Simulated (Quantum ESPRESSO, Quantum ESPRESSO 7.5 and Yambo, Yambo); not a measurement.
# Te2Pt (1T monolayer): one start, several treatments of the self-energy

Aim: compare treatments of exchange, screening and correlation for the gap of Te2Pt (1T monolayer).

Main program and level: Quantum ESPRESSO 7.5 and Yambo 5.3.0; PBE and many-body steps on it, plane waves.

## Step 1: The structure

The cell holds 3 atoms: 1 Pt and 2 Te. Its edges and angles: a = 4.026 Å, b = 4.026 Å, c = 16.000 Å, α = 90.0°, β = 90.0°, γ = 120.0°. Vacuum lies along c.

As a file:

```cif
data_structure
_symmetry_space_group_name_H-M 'P 1'
_symmetry_Int_Tables_number 1
_cell_length_a 4.0264
_cell_length_b 4.0264
_cell_length_c 16.0000
_cell_angle_alpha 90.000
_cell_angle_beta 90.000
_cell_angle_gamma 120.000
_cell_volume 224.63
loop_
_atom_site_label
_atom_site_type_symbol
_atom_site_fract_x
_atom_site_fract_y
_atom_site_fract_z
_atom_site_occupancy
Pt1 Pt 0.00000 0.00000 0.50000 1
Te2 Te 0.33333 0.66667 0.58702 1
Te3 Te 0.66667 0.33333 0.41298 1
```

The structure was relaxed with PBE. The runs that relaxed it are not among those shown. Spin-orbit coupling is left out unless a step names it.

## Step 2: Empty states on the mesh, 6×6×1 mesh, 331 bands

This step: Quantum ESPRESSO 7.5; DFT, PBE, plane waves, norm-conserving pseudopotentials.

The sums over transitions need many empty states on a uniform mesh; this step solves for them.

pw.in

```
&control
  calculation = 'nscf'
  prefix = 'x'
  outdir = 'o'
  pseudo_dir = 'pseudo'
/
&system
  ibrav = 0
  nat = 3
  ntyp = 2
  ecutwfc = 88.0
  nbnd = 331
  force_symmorphic = .true.
/
&electrons
  conv_thr = 1e-9
  electron_maxstep = 80
  diago_full_acc = .true.
  diago_thr_init = 5e-6
/
ATOMIC_SPECIES
  Pt 195.08 Pt.upf
  Te 127.6 Te.upf
CELL_PARAMETERS angstrom
  4.0263587257 0.0000000001 0.0000000000
  -2.0131793629 3.4869289412 0.0000000000
  0.0000000000 0.0000000000 16.0000000000
ATOMIC_POSITIONS crystal
  Pt 0.0000000000 0.0000000000 0.5000000000
  Te 0.3333333333 0.6666666667 0.5870231915
  Te 0.6666666667 0.3333333333 0.4129768085
K_POINTS automatic
  6 6 1 0 0 0
```

Launch:

```console
$ OMP_NUM_THREADS=1 mpirun -n 8 pw.x -nk 4 -in pw.in > pw.out
```

Output:

```text
Program PWSCF v.7.5 starts

     This program is part of the open-source Quantum ESPRESSO suite
     for quantum simulation of materials; please cite
         "P. Giannozzi et al., J. Phys.:Condens. Matter 21 395502 (2009);
         "P. Giannozzi et al., J. Phys.:Condens. Matter 29 465901 (2017);
         "P. Giannozzi et al., J. Chem. Phys. 152 154105 (2020);
     in publications or presentations arising from this work. More details at

     Atomic positions and unit cell read from directory:
     o/x.save/

     Message from routine setup:
[...]
20.1235  20.1445  20.6212  20.6265  21.1528  21.2773  21.7472  21.9557
     [... 30 further rows ...]
    68.0649  68.2450  68.5607  68.6368  68.7332  69.0516  69.1054  69.3303
    69.4112  69.6104  69.6664

          k = 0.0000-0.5774 0.0000 ( 21120 PWs)   bands (ev):

     [... further k-points ...]

     highest occupied, lowest unoccupied level (ev):     1.5901    2.5785

     XML data file, pseudopotentials, collected wavefunctions

=------------------------------------------------------------------------------=
   JOB DONE.
=------------------------------------------------------------------------------=
```

The job ended after 1.9 min (8 MPI ranks of Arm Neoverse V2, shared host; peak memory 2.9 GiB).

This step gave:

```
gap                                                           : 0.9884 eV
k of the valence top                                          : 0, 0, 0
k of the conduction bottom                                    : 0, 0.1667, 0
least direct gap                                              : 1.252 eV
k points computed                                             : 7
lowest point of the top converged band, above the valence top : 67.0093 eV
```

On this mesh the gap is 0.988 eV.

The density comes from a self-consistent run that is not shown.

## Step 3: Conversion and set-up

This step: Yambo 5.3.0; conversion and set-up on PBE, plane waves, norm-conserving pseudopotentials.

The states are converted to the many-body program's format and the q mesh is built.

Launch:

```console
$ (cd o/x.save; p2y > p2y.log; mv SAVE ../..); yambo > setup.log
```

Output:

```text
 Yambo, version 5.3.0

 [02] CORE Variables Setup
 =========================

  [02.01] Unit cells
  ==================

  Cell kind             :  HCP
  Atoms in the cell     :  Pt  Te
  number of Pt atoms    :  1
  number of Te atoms    :  2

  List of atomic masses
  Mass of Pt    :  195.0800
  Mass of Te    :  127.6000

  List of atomic coordinates    : [cc]
  Pt1       :   0.00000   0.00000  15.11781  order 1
  Te1       : -0.44343E-09   4.3929       17.749      order 2
  Te2       :   3.80436   2.19645  12.48661  order 3

[...]
BZ  Q-points                                      :   36

 K/Q-points units:
 rlu = crystal or reduced units; cc = cartesian coordinates; iku = interal k-units

 Q [1]          [rlu]:  0.000000  0.000000  0.000000
 Q [2]          [rlu]:  0.10489E-16  0.16667       0.0000
 Q [3]          [rlu]:  0.20978E-16  0.33333       0.0000
 Q [4]          [rlu]: -0.31467E-16 -0.50000       0.0000
 Q [5]          [rlu]:  0.166667  0.166667  0.000000
 Q [6]          [rlu]:  0.166667  0.333333  0.000000
 Q [7]          [rlu]:  0.333333  0.333333  0.000000

  [03.01] X indexes
  =================

   [03.01.01] Sigma indexes
   ========================

 [06] Game Over & Game summary
```

## Step 4: G0W0, Godby-Needs plasmon pole

G0W0 replaces the xc potential by the self-energy, built once from these orbitals. Only a window of levels is corrected, while the sums run over the empty bands that the input names.

This step: G0W0 on PBE, plane waves, norm-conserving pseudopotentials.

gw2.in

```
HF_and_locXC
gw0
dyson
ppa
em1d
rim_cut
rim_w
RandQpts= 3000000
RandGvec= 100 RL
CUTGeo= "slab z"
RandGvecW= 9 RL
EXXRLvcs= 88 Ry
VXCRLvcs= 352 Ry
Chimod= "HARTREE"
% BndsRnXp
 1 | 171 |
%
NGsBlkXp= 8 Ry
% LongDrXp
 1 | 1 | 0 |
%
% GbndRnge
 1 | 171 |
%
DysSolver= "n"
ExtendOut
PPAPntXp= 27.21138 eV
% QPkrange
 1 | 1 | 32 | 35 |
 2 | 2 | 32 | 35 |
%
```

Launch:

```console
$ OMP_NUM_THREADS=1 mpirun -n 8 yambo -F gw2.in -J gw2 -C gw2 > gw2.log
```

Output:

```text
 Yambo, version 5.3.0

 [02] CORE Variables Setup
 =========================

  [... cell, symmetries and grids as in the set-up ...]

  [02.05] Energies & Occupations
  ==============================

  [X] === General ===
  [X] Electronic Temperature                        :  0.000000  0.000000 [eV K]
  [X] Bosonic    Temperature                        :  0.000000  0.000000 [eV K]
  [X] Finite Temperature mode                       : no
  [X] El. density                                   :  0.29381E+24 [cm-3]
  [X] Fermi Level                                   :  1.590123 [eV]

  [X] === Gaps and Widths ===
  [X] Conduction Band Min                           :  0.988376 [eV]
  [X] Valence Band Max                              :  0.000000 [eV]
  [X] Filled Bands                                  :   33
  [X] Empty Bands                                   :    34   331
  [X] Direct Gap                                    :  1.251669 [eV]
  [X] Direct Gap localized at k                     :  2
  [X] Indirect Gap                                  :  0.988376 [eV]
  [X] Indirect Gap between kpts                     :  1  2
  [X] Last valence band width                       :  1.626981 [eV]
  [X] 1st conduction band width                     :  1.331347 [eV]

 [03] Transferred momenta grid and indexing
 ==========================================

 IBZ Q-points                                      :   7
 BZ  Q-points                                      :   36

 K/Q-points units:
 rlu = crystal or reduced units; cc = cartesian coordinates; iku = interal k-units

 Q [1]          [rlu]:  0.000000  0.000000  0.000000
 Q [2]          [rlu]:  0.10489E-16  0.16667       0.0000
 Q [3]          [rlu]:  0.20978E-16  0.33333       0.0000
 Q [4]          [rlu]: -0.31467E-16 -0.50000       0.0000
 Q [5]          [rlu]:  0.166667  0.166667  0.000000
 Q [6]          [rlu]:  0.166667  0.333333  0.000000
 Q [7]          [rlu]:  0.333333  0.333333  0.000000

 [04] Coloumb potential Random Integration (RIM)
 ===============================================

 Performing RIM of v_slab

  [04.01] RIM initialization
  ==========================

  * Diagonal components only detected *

  8 x (sBL volume)        :  0.036363 [a.u.]
  sBZ random points       :  3000000
  Points outside the sBZ  :  24000829
  RL volume               :  0.163632 [a.u.]
  Integrated volume       :  0.163626 [a.u.]

  [04.02] RIM integrals
  =====================

  Gamma point sphere radius             :  0.037316 [a.u.]
  Points outside the sphere             :  2398884
  [Int_sBZ(q=0) 1/q^2]*(Vol_sBZ)^(-1/3) =:  7.503529
                                 should be <:  7.795600

  Summary of Coulomb integrals for non-metallic bands |Q|[au] RIM/Bare

  Q [1] 0.100000E-4 0.962534 * Q [2] 0.158923 1.004849
  Q [5] 0.275263 1.026749 * Q [3] 0.317846 1.024868
  Q [6] 0.420471 1.018088 * Q [4] 0.476769 1.014599
  Q [7] 0.550525 1.011464
  Non-periodic chartesian directions : none
  Optical renormalization            :  30.23562 [au]
  Polarizability dimension           : length

 [05] Coloumb potential CutOffslab
 =================================

 Cut directionsZ
 Slab Cutoff:Z
 Symmetry test passed : yes

 [06] Dipoles
 ============

  [06.01] Setup: observables and procedures
  =========================================

  [WARNING] [x,Vnl] slows the Dipoles computation. To neglect it rename the ns.kb_pp file

 [07] Dynamic Dielectric Matrix (PPA)
 ====================================

 [SLK-Inversion]  Pools        :  2
 [SLK-Inversion]  BLACS grid   :  2  2

 [WR./gw2//ndb.pp]---------------------------------------------------------------
  Brillouin Zone Q/K grids (IBZ/BZ)                :    7   36    7   36
  RL vectors                                       :  24971 [WF]
  Coulomb cutoff potential                         : slab z
  Electronic Temperature                           :  0.000000 [K]
  Bosonic    Temperature                           :  0.000000 [K]
[...]
X Time ordering                                  : R
  X Hxc Kernel                                     : HARTREE
  X Drude frequency                                :  0.000000  0.000000
  X poles                                          :  100.0000 [o/o]
  RL vectors in the sum                            :  24971
  [r,Vnl] included                                 : yes
  Field direction                                  :  0.707107E-5  0.707107E-5   0.00000
  BZ energy Double Grid                            : no
  BZ energy DbGd points                            : 0
  BZ Q point size factor                           : -1.000000
  X Optical Averaged directions                    : none

 [08] Local Exchange-Correlation + Non-Local Fock
 ================================================

 [VXC] Plane waves :  168973
 [EXS] Plane waves :  21163

 QP @ state[ 1 ] K range:  1  2
 QP @ state[ 1 ] b range:   32   35

 [xc] Functional : Perdew, Burke & Ernzerhof(X)+Perdew, Burke & Ernzerhof(C)
 [xc] LIBXC used to calculate xc functional
  PP Number of Atomic Species                      :  2
  NLCC RL compoments                               :  168973
  PP Number of Atomic Species                      :  2
  NLCC RL compoments                               :  168973

 [xc] E_xc :  -52.48704 [Ha]
      E_xc :  -104.9741 [Ry]

  Local XC kind (lXC) : Perdew, Burke & Ernzerhof(X)+Perdew, Burke & Ernzerhof(C)
  Non-Local XC kind (nlXC) : Hartree-Fock

  Corrections @ K [1] :  [eV]
 <32|nlXC|32> = -14.69097  0.65004E-17 <32|lXC|32> = -13.72444  0.29643E-31
 <33|nlXC|33> = -14.69094 -0.34246E-17 <33|lXC|33> = -13.72444 -0.94408E-16
 <34|nlXC|34> = -13.15161 -0.12231E-17 <34|lXC|34> = -16.45886 -0.19812E-31
 <35|nlXC|35> = -13.15164 -0.44662E-17 <35|lXC|35> = -16.45885 -0.18882E-15

  Corrections @ K [2] :  [eV]
 <32|nlXC|32> = -15.86062 -0.35504E-17 <32|lXC|32> = -14.44052 -0.44285E-32
 <33|nlXC|33> = -13.36597 -0.32701E-17 <33|lXC|33> = -12.15444  0.67139E-30
 <34|nlXC|34> = -12.47859  0.32021E-17 <34|lXC|34> = -15.21003 -0.80899E-28
 <35|nlXC|35> = -12.41593  0.16988E-17 <35|lXC|35> = -15.78572  0.37763E-15

 [09] Dyson equation: Newton solver
 ==================================

  [09.01] RIM-W interpolation
  ===========================

  [WARNING] RIM-W works only for 2D semiconductors with slab cutoff
  Found compatible q grid: 2D
  q_min[ 1 ]:  0.16667      0.51648E-11   0.0000     [rlu]
   0.166667  0.083333  0.000000 [iku]
  q_min[ 2 ]:  0.40403E-11  0.16667       0.0000     [rlu]
  -0.73943E-12  0.16667       0.0000     [iku]
  G-vectors :   9
  G-vectors loaded:   63
  Number of interpolated frequencies:  2

  Evaluating coefficients q = 0
  Evaluating coefficients q = 0

  [09.02] RIM-W integrals
  =======================

  8 x (sBL volume)        :  0.036363 [a.u.]
  sBZ random points       :  3000000
  Points outside the sBZ  :  24000829
  RL volume               :  0.163632 [a.u.]
  Integrated volume       :  0.163626 [a.u.]

  [09.03] RIM integrals
  =====================

  Comparison between head Wc = W - v averages: < Wc > [au] RIM-W/RIM

   < -Wc [Q = 1] > 0.406536E-1 0.922458E-4 * < -Wc [Q = 2] > 0.005664 0.005506
   < -Wc [Q = 3] > 0.001048 0.001028 * < -Wc [Q = 4] > 0.355462E-3 0.351955E-3
   < -Wc [Q = 5] > 0.001532 0.001499 * < -Wc [Q = 6] > 0.500087E-3 0.494351E-3
   < -Wc [Q = 7] > 0.231363E-3 0.228710E-3

  Comparison between head Wc = W - v averages: < Wc > [au] RIM-W/RIM

   < -Wc [G = 1,G`=0] > 0.406536E-1 0.922458E-4 * < -Wc [G = 2,G`=0] >-0.001932 0.000000
   < -Wc [G = 3,G`=0] >-0.001933 0.000000 * < -Wc [G = 4,G`=0] >-0.127851E-4  0.00000
   < -Wc [G = 5,G`=0] >-0.127512E-4  0.00000 * < -Wc [G = 6,G`=0] > 0.141257E-3  0.00000
   < -Wc [G = 7,G`=0] > 0.141235E-3  0.00000 * < -Wc [G = 8,G`=0] >-0.208792E-4  0.00000
   < -Wc [G = 9,G`=0] >-0.208813E-4  0.00000

 [10] G0W0 (W PPA)
 =================

 [  GW  ] Bands range     :    1  171
 [GW/PPA] G damping       :  0.100000 [eV]

 QP @ state[ 1 ] K range:  1  2
 QP @ state[ 1 ] b range:   32   35

  Sc/G bands                                       :    1  171
  Sc/G damping                                     :  0.100000 ev
  Sc bands terminator                              : no
  Sx RL components                                 :  21163

  QP @ state[ 1 ] K range                          :  1  2
  QP @ state[ 1 ] b range                          :   32   35
  GF energies kind                                 : Perdew, Burke & Ernzerhof(X)+Perdew, Burke & Ernzerhof(C)
  GF WF`s kind                                     : Perdew, Burke & Ernzerhof(X)+Perdew, Burke & Ernzerhof(C)
  Xs energies kind                                 : Perdew, Burke & Ernzerhof(X)+Perdew, Burke & Ernzerhof(C)
  Xs WF`s kind                                     : Perdew, Burke & Ernzerhof(X)+Perdew, Burke & Ernzerhof(C)

 [14] Game Over & Game summary
```

This step gave:

* G0W0 gap on the points computed: 1.849 eV
* starting gap on the mesh: 0.9884 eV
* k of the valence top: 0, 0, 0
* k of the conduction bottom: 0, 0.1667, 0
* least direct G0W0 gap on the computed points: 2.096 eV
* Z at the valence top: 0.7271
* Z at the conduction bottom: 0.7226

The gap on the mesh goes from 0.99 eV to 1.85 eV, a correction of +0.86 eV.

(Continued in part 2 of 2.)

[Paths, hosts, dates, memory and timing lines, banners, echoed tables and standing remarks are left out of the program output.]

[Logs are printed without paths, hosts, clocks, repeated set-up lines and the standing remarks that a program may print on its own settings, such as how far it seeks lower states.]

[Runs of the session that timed out or met a known fault of the program may be left out.]

[Hosts, paths, dates, database ids (printed as entryN), source tags and the programs' standing remarks are cut or masked in the printed files.]
